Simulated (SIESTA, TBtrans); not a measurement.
## 9 atomic layers of GaP(001), P-terminated, between Fe(100) leads (relaxed at zero bias, lead layers held): electron transport

A study of how the conductance of 9 atomic layers of GaP(001), P-terminated, between Fe(100) leads (relaxed at zero bias, lead layers held) changes with the level of theory. The current runs along the third cell vector; the first and last atoms are layers of the leads.

Program: SIESTA 5.4.2 and TBtrans 5.4.2. Level of theory: PBE, numerical atomic orbitals (DZP), PseudoDojo norm-conserving files converted to PSML; other levels are named step by step, in the first sound run; inputs show where later runs differ. Results are calculated unless marked as measured.

Most raw output is cut from this account.

### 1. Set-up

The cell holds 43 atoms: 34 Fe, 5 P and 4 Ga. Cell: a = 4.002 Å, b = 4.002 Å, c = 36.286 Å, α = 90.0°, β = 90.0°, γ = 90.0°. Regions: left electrode layer, 12 atoms (12 Fe); scattering region, 19 atoms (10 Fe, 5 P and 4 Ga); right electrode layer, 12 atoms (12 Fe). The structure's axis is c.

### 2. Relaxing the channel

The cell was put together by a script, and a conductance hangs on how the channel binds, so the channel relaxes first, in a cell of fixed length. The input lists the atoms that are held; the electrode layers are among them, since they must match the electrode run.

Input file RELAX.fdf:

```
SystemLabel RELAX
NumberOfAtoms 43
NumberOfSpecies 3
%block ChemicalSpeciesLabel
  1 26 Fe
  2 15 P
  3 31 Ga
%endblock ChemicalSpeciesLabel
LatticeConstant 1.0 Ang
%block LatticeVectors
  4.002224 0.000000 0.000000
  0.000000 4.002224 0.000000
  0.000000 0.000000 36.285825
%endblock LatticeVectors
AtomicCoordinatesFormat Ang
%block AtomicCoordinatesAndAtomicSpecies
  0.000000 0.000000 0.707500 1
  2.001112 2.001112 0.707500 1
  2.001112 0.000000 2.122500 1
  0.000000 2.001112 2.122500 1
  0.000000 0.000000 3.537500 1
  2.001112 2.001112 3.537500 1
  2.001112 0.000000 4.952500 1
  0.000000 2.001112 4.952500 1
  0.000000 0.000000 6.367500 1
  2.001112 2.001112 6.367500 1
  2.001112 0.000000 7.782500 1
  0.000000 2.001112 7.782500 1
  0.000000 0.000000 9.197500 1
  2.001112 2.001112 9.197500 1
  2.001112 0.000000 10.612500 1
  0.000000 2.001112 10.612500 1
  0.000000 0.000000 12.060412 2
  2.001112 0.000000 13.404162 3
  2.001112 2.001112 14.747912 2
  0.000000 2.001112 16.091662 3
  0.000000 0.000000 17.435412 2
  2.001112 0.000000 18.779162 3
  2.001112 2.001112 20.122912 2
  0.000000 2.001112 21.466662 3
  0.000000 0.000000 22.810412 2
  2.001112 0.000000 24.258325 1
  0.000000 2.001112 24.258325 1
  0.000000 0.000000 25.673325 1
  2.001112 2.001112 25.673325 1
  2.001112 0.000000 27.088325 1
  0.000000 2.001112 27.088325 1
  0.000000 0.000000 28.503325 1
  2.001112 2.001112 28.503325 1
  2.001112 0.000000 29.918325 1
  0.000000 2.001112 29.918325 1
  0.000000 0.000000 31.333325 1
  2.001112 2.001112 31.333325 1
  2.001112 0.000000 32.748325 1
  0.000000 2.001112 32.748325 1
  0.000000 0.000000 34.163325 1
  2.001112 2.001112 34.163325 1
  2.001112 0.000000 35.578325 1
  0.000000 2.001112 35.578325 1
%endblock AtomicCoordinatesAndAtomicSpecies
%block DM.InitSpin
  1 2.50
  2 2.50
  3 2.50
  4 2.50
  5 2.50
  6 2.50
  7 2.50
  8 2.50
  9 2.50
  10 2.50
  11 2.50
  12 2.50
  13 2.50
  14 2.50
  15 2.50
  16 2.50
  26 2.50
  27 2.50
  28 2.50
  29 2.50
  30 2.50
  31 2.50
  32 2.50
  33 2.50
  34 2.50
  35 2.50
  36 2.50
  37 2.50
  38 2.50
  39 2.50
  40 2.50
  41 2.50
  42 2.50
  43 2.50
%endblock DM.InitSpin
XC.Functional GGA
XC.Authors PBE
PAO.BasisSize DZP
PAO.EnergyShift 0.01 Ry
PAO.SplitNorm 0.15
Mesh.Cutoff 200 Ry
ElectronicTemperature 1200 K
Spin polarized
MaxSCFIterations 100
SCF.MustConverge false
SCF.DM.Tolerance 0.001
SCF.H.Tolerance 0.01 eV
SCF.Mixer.Method Pulay
SCF.Mixer.Weight 0.1
SCF.Mixer.History 8
WriteMullikenPop 1
%block kgrid.MonkhorstPack
  3 0 0 0.0
  0 3 0 0.0
  0 0 1 0.0
%endblock kgrid.MonkhorstPack
MD.TypeOfRun Broyden
MD.Steps 14
MD.MaxForceTol 0.1 eV/Ang
MD.MaxDispl 0.15 Ang
Geometry.Must.Converge false
WriteForces true
WriteMDXmol true
%block Geometry.Constraints
  atom [1 -- 12]
  atom [32 -- 43]
%endblock Geometry.Constraints
```

Started as:

```
> OMP_NUM_THREADS=1 mpirun -n 4 siesta RELAX.fdf > relax.out
```

The job ended after 42 min (4 MPI ranks of Arm Neoverse V2, shared host; peak memory 1.3 GiB).

Step by step:

```csv
step,energy less that of the first step (eV)
1,0.0000
2,-0.1872
3,-0.7134
4,-0.7288
5,-0.8476
7,-0.8691
8,-0.8813
9,-0.8807
10,-0.8922
11,-0.8949
```

The atoms that moved most (Å):

```csv
atom,dx,dy,dz,length
P25,0.000,0.000,0.327,0.327
P17,0.000,0.000,-0.320,0.320
Fe15,0.000,0.000,0.080,0.080
Fe27,0.000,0.000,-0.077,0.077
Ga24,0.000,0.000,0.052,0.052
Fe29,0.000,0.000,-0.049,0.049
Ga18,0.000,0.000,-0.048,0.048
P23,0.000,0.000,0.043,0.043
```

This step gave:

```
free energy                            : -125192.4467 eV
Fermi energy                           : -4.350 eV
orbitals                               : 783
largest force component on a free atom : 0.09755 eV/Å
geometry steps                         : 12
```

Mulliken moment by element, in μB:

```csv
element,atoms,mean,spread (r.m.s.),least,largest
Fe,34,2.24,0.10,1.93,2.40
P,5,-0.05,0.05,-0.11,-0.01
Ga,4,-0.04,0.03,-0.07,0.00
```

The atoms farthest from the mean of their element:

```csv
atom,"x, y, z (Å)",Mulliken moment (μB)
Fe27,"0.00, 2.00, 24.18",1.93
Fe15,"2.00, 0.00, 10.69",1.95
Fe14,"2.00, 2.00, 9.24",2.40
Fe13,"0.00, 0.00, 9.22",2.40
Fe29,"2.00, 2.00, 25.62",2.39
Fe28,"0.00, 0.00, 25.65",2.39
Fe30,"2.00, 0.00, 27.06",2.36
Fe12,"0.00, 2.00, 7.78",2.35
```

The path lists 10 of the run's 12 geometries, picked evenly, with step numbers rebuilt afterwards that can be off by one. From the first geometry to the last the energy changes by -0.901 eV.

### 3. The electrode

This step: PBE, numerical atomic orbitals (DZP), PseudoDojo norm-conserving files converted to PSML; periodic bulk run (SIESTA 5.4.2).

System of this step: principal layer of the lead. The cell holds 12 atoms: 12 Fe. Cell: a = 4.002 Å, b = 4.002 Å, c = 8.490 Å, α = 90.0°, β = 90.0°, γ = 90.0°. The structure's axis is c.

The half-infinite leads enter through self-energies, which come from the Hamiltonian of one bulk principal layer. This run also gives the lead's Fermi level, to which the junction is matched.

Input file ELEC.fdf:

```
SystemLabel ELEC
NumberOfAtoms 12
NumberOfSpecies 3
%block ChemicalSpeciesLabel
  1 26 Fe
  2 15 P
  3 31 Ga
%endblock ChemicalSpeciesLabel
LatticeConstant 1.0 Ang
%block LatticeVectors
  4.002224 0.000000 0.000000
  0.000000 4.002224 0.000000
  0.000000 0.000000 8.490000
%endblock LatticeVectors
AtomicCoordinatesFormat Ang
%block AtomicCoordinatesAndAtomicSpecies
  0.000000 0.000000 0.707500 1
  2.001112 2.001112 0.707500 1
  2.001112 0.000000 2.122500 1
  0.000000 2.001112 2.122500 1
  0.000000 0.000000 3.537500 1
  2.001112 2.001112 3.537500 1
  2.001112 0.000000 4.952500 1
  0.000000 2.001112 4.952500 1
  0.000000 0.000000 6.367500 1
  2.001112 2.001112 6.367500 1
  2.001112 0.000000 7.782500 1
  0.000000 2.001112 7.782500 1
%endblock AtomicCoordinatesAndAtomicSpecies
%block DM.InitSpin
  1 2.50
  2 2.50
  3 2.50
  4 2.50
  5 2.50
  6 2.50
  7 2.50
  8 2.50
  9 2.50
  10 2.50
  11 2.50
  12 2.50
%endblock DM.InitSpin
XC.Functional GGA
XC.Authors PBE
PAO.BasisSize DZP
PAO.EnergyShift 0.01 Ry
PAO.SplitNorm 0.15
Mesh.Cutoff 300 Ry
ElectronicTemperature 300 K
Spin polarized
MaxSCFIterations 200
SCF.MustConverge true
SCF.DM.Tolerance 0.0001
SCF.H.Tolerance 0.001 eV
SCF.Mixer.Method Pulay
SCF.Mixer.Weight 0.05
SCF.Mixer.History 10
WriteMullikenPop 1
%block kgrid.MonkhorstPack
  6 0 0 0.0
  0 6 0 0.0
  0 0 12 0.0
%endblock kgrid.MonkhorstPack
Diag.ParallelOverK true
TS.HS.Save true
TS.DE.Save true
```

Started as:

```
> OMP_NUM_THREADS=1 mpirun -n 4 siesta ELEC.fdf > periodic.lead.out
```

Wall time 81 s (4 MPI ranks); peak memory 0.95 GiB.

Numbers from this step:

- free energy: -40915.9490 eV
- Fermi energy: -4.727 eV
- orbitals: 228
- largest coupling past the next principal layer: 0 eV

Mulliken moment by atom:

```csv
atom,Mulliken moment (μB)
Fe1,2.22
Fe2,2.22
Fe3,2.22
Fe4,2.22
Fe5,2.22
Fe6,2.22
Fe7,2.22
Fe8,2.22
Fe9,2.22
Fe10,2.22
Fe11,2.22
Fe12,2.22
```

SIESTA lists orbital radii in bohr. The longest on the lead's atoms, 6.58 bohr, is 3.48 Å, so two such orbitals overlap up to 6.96 Å; the nearest atoms of layers two apart are 10.11 Å apart. The projectors of the pseudopotentials let the Hamiltonian reach a little farther than the overlap.

A principal layer may touch only the next one. The stored Hamiltonian has no element past the next layer.

### 4. Self-consistent junction, 0 V, case PBE, DZP, periodic

This step: PBE, numerical atomic orbitals (DZP), PseudoDojo norm-conserving files converted to PSML; periodic run of the junction (SIESTA 5.4.2).

System of this step: 9 atomic layers of GaP(001), P-terminated, between Fe(100) leads as built, then relaxed. The cell holds 43 atoms: 34 Fe, 5 P and 4 Ga. Its edges and angles: a = 4.002 Å, b = 4.002 Å, c = 36.286 Å, α = 90.0°, β = 90.0°, γ = 90.0°. Regions: left electrode layer, 12 atoms (12 Fe); scattering region, 19 atoms (10 Fe, 5 P and 4 Ga); right electrode layer, 12 atoms (12 Fe). The structure's axis is c.

The junction runs as a periodic cell, and its Hamiltonian is saved for the transmission.

Input file DEV.fdf:

```
SystemLabel DEV
NumberOfAtoms 43
NumberOfSpecies 3
%block ChemicalSpeciesLabel
  1 26 Fe
  2 15 P
  3 31 Ga
%endblock ChemicalSpeciesLabel
LatticeConstant 1.0 Ang
%block LatticeVectors
  4.002224 0.000000 0.000000
  0.000000 4.002224 0.000000
  0.000000 0.000000 36.285825
%endblock LatticeVectors
AtomicCoordinatesFormat Ang
%block AtomicCoordinatesAndAtomicSpecies
  0.000000 0.000000 0.707500 1
  2.001112 2.001112 0.707500 1
  2.001112 0.000000 2.122500 1
  0.000000 2.001112 2.122500 1
  0.000000 0.000000 3.537500 1
  2.001112 2.001112 3.537500 1
  2.001112 0.000000 4.952500 1
  0.000000 2.001112 4.952500 1
  0.000000 0.000000 6.367500 1
  2.001112 2.001112 6.367500 1
  2.001112 0.000000 7.782500 1
  0.000000 2.001112 7.782500 1
  0.000000 0.000000 9.220652 1
  2.001112 2.001112 9.237199 1
  2.001112 -0.000000 10.692302 1
  0.000001 2.001112 10.639010 1
  -0.000000 -0.000000 11.740003 2
  2.001111 0.000001 13.356252 3
  2.001112 2.001112 14.705772 2
  0.000000 2.001113 16.080669 3
  0.000000 0.000000 17.435319 2
  2.001112 0.000000 18.790457 3
  2.001112 2.001112 20.166224 2
  0.000000 2.001112 21.518664 3
  -0.000000 -0.000000 23.137205 2
  2.001112 0.000000 24.223553 1
  -0.000000 2.001112 24.180898 1
  0.000001 0.000000 25.653073 1
  2.001112 2.001112 25.623826 1
  2.001112 0.000000 27.061816 1
  0.000000 2.001113 27.076343 1
  0.000000 0.000000 28.503325 1
  2.001112 2.001112 28.503325 1
  2.001112 0.000000 29.918325 1
  0.000000 2.001112 29.918325 1
  0.000000 0.000000 31.333325 1
  2.001112 2.001112 31.333325 1
  2.001112 0.000000 32.748325 1
  0.000000 2.001112 32.748325 1
  0.000000 0.000000 34.163325 1
  2.001112 2.001112 34.163325 1
  2.001112 0.000000 35.578325 1
  0.000000 2.001112 35.578325 1
%endblock AtomicCoordinatesAndAtomicSpecies
%block DM.InitSpin
  1 2.50
  2 2.50
  3 2.50
  4 2.50
  5 2.50
  6 2.50
  7 2.50
  8 2.50
  9 2.50
  10 2.50
  11 2.50
  12 2.50
  13 2.50
  14 2.50
  15 2.50
  16 2.50
  26 2.50
  27 2.50
  28 2.50
  29 2.50
  30 2.50
  31 2.50
  32 2.50
  33 2.50
  34 2.50
  35 2.50
  36 2.50
  37 2.50
  38 2.50
  39 2.50
  40 2.50
  41 2.50
  42 2.50
  43 2.50
%endblock DM.InitSpin
XC.Functional GGA
XC.Authors PBE
PAO.BasisSize DZP
PAO.EnergyShift 0.01 Ry
PAO.SplitNorm 0.15
Mesh.Cutoff 300 Ry
ElectronicTemperature 300 K
Spin polarized
MaxSCFIterations 200
SCF.MustConverge true
SCF.DM.Tolerance 0.0001
SCF.H.Tolerance 0.001 eV
SCF.Mixer.Method Pulay
SCF.Mixer.Weight 0.05
SCF.Mixer.History 10
WriteMullikenPop 1
%block kgrid.MonkhorstPack
  6 0 0 0.0
  0 6 0 0.0
  0 0 2 0.0
%endblock kgrid.MonkhorstPack
%block TS.Elecs
  Left
  Right
%endblock TS.Elecs
%block TS.Elec.Left
  HS ELEC.TSHS
  DM-init bulk
  chemical-potential Left
  semi-inf-direction -A3
  electrode-position 1
  bulk true
  Eta 0.0001 eV
  Out-of-core true
  tbt.Out-of-core false
%endblock TS.Elec.Left
%block TS.Elec.Right
  HS ELEC.TSHS
  DM-init bulk
  chemical-potential Right
  semi-inf-direction +A3
  electrode-position end -1
  bulk true
  Eta 0.0001 eV
  Out-of-core true
  tbt.Out-of-core false
%endblock TS.Elec.Right
%block TS.ChemPots
  Left
  Right
%endblock TS.ChemPots
%block TS.ChemPot.Left
  mu V/2
  contour.eq
    begin
      C-Left
      T-Left
    end
%endblock TS.ChemPot.Left
%block TS.Contour.C-Left
  part circle
  from -110.0 eV + V/2 to -10 kT + V/2
  points 40
  method g-legendre
%endblock TS.Contour.C-Left
%block TS.Contour.T-Left
  part tail
  from prev to inf
  points 10
  method g-fermi
%endblock TS.Contour.T-Left
%block TS.ChemPot.Right
  mu -V/2
  contour.eq
    begin
      C-Right
      T-Right
    end
%endblock TS.ChemPot.Right
%block TS.Contour.C-Right
  part circle
  from -110.0 eV - V/2 to -10 kT - V/2
  points 40
  method g-legendre
%endblock TS.Contour.C-Right
%block TS.Contour.T-Right
  part tail
  from prev to inf
  points 10
  method g-fermi
%endblock TS.Contour.T-Right
TS.Elecs.Neglect.Principal true
TS.Contours.Eq.Pole 2.5 eV
%block TS.Contours.nEq
  neq
%endblock TS.Contours.nEq
%block TS.Contour.nEq.neq
  part line
  from -|V|/2 - 5 kT to |V|/2 + 5 kT
  delta 0.02 eV
  method mid-rule
%endblock TS.Contour.nEq.neq
Diag.ParallelOverK true
SaveElectrostaticPotential true
DM.UseSaveDM true
SolutionMethod diagon
TS.HS.Save true
```

Started as:

```
> OMP_NUM_THREADS=1 mpirun -n 4 siesta DEV.fdf > periodic.scf0.out
```

Elapsed: 41 min, on 4 MPI ranks; peak memory 1.9 GiB.

Numbers from this step:

| Property | Result |
| --- | --- |
| free energy | -125191.5848 eV |
| Fermi energy | -4.384 eV |
| orbitals | 783 |

Mulliken moment by element, in μB:

```csv
element,atoms,mean,spread (r.m.s.),least,largest
Fe,34,2.23,0.11,1.85,2.39
P,5,-0.05,0.05,-0.12,-0.01
Ga,4,-0.03,0.02,-0.05,-0.01
```

The atoms farthest from the mean of their element:

```csv
atom,"x, y, z (Å)",Mulliken moment (μB)
Fe27,"0.00, 2.00, 24.18",1.85
Fe15,"2.00, 0.00, 10.69",1.87
Fe13,"0.00, 0.00, 9.22",2.39
Fe28,"0.00, 0.00, 25.65",2.38
Fe30,"2.00, 0.00, 27.06",2.37
Fe14,"2.00, 2.00, 9.24",2.37
Fe12,"0.00, 2.00, 7.78",2.36
Fe29,"2.00, 2.00, 25.62",2.35
```

This run is periodic; the leads' self-energies come in only at the next step. The largest force on an atom between the electrode layers is 0.34 eV/Å.

[end of part 1 of 2]

[Logs are printed without paths, hosts, clocks, repeated set-up lines and the standing remarks that a program may print on its own settings, such as how far it seeks lower states.]

[Hosts, paths, dates, database ids (printed as entryN), source tags and the programs' standing remarks are cut or masked in the printed files.]
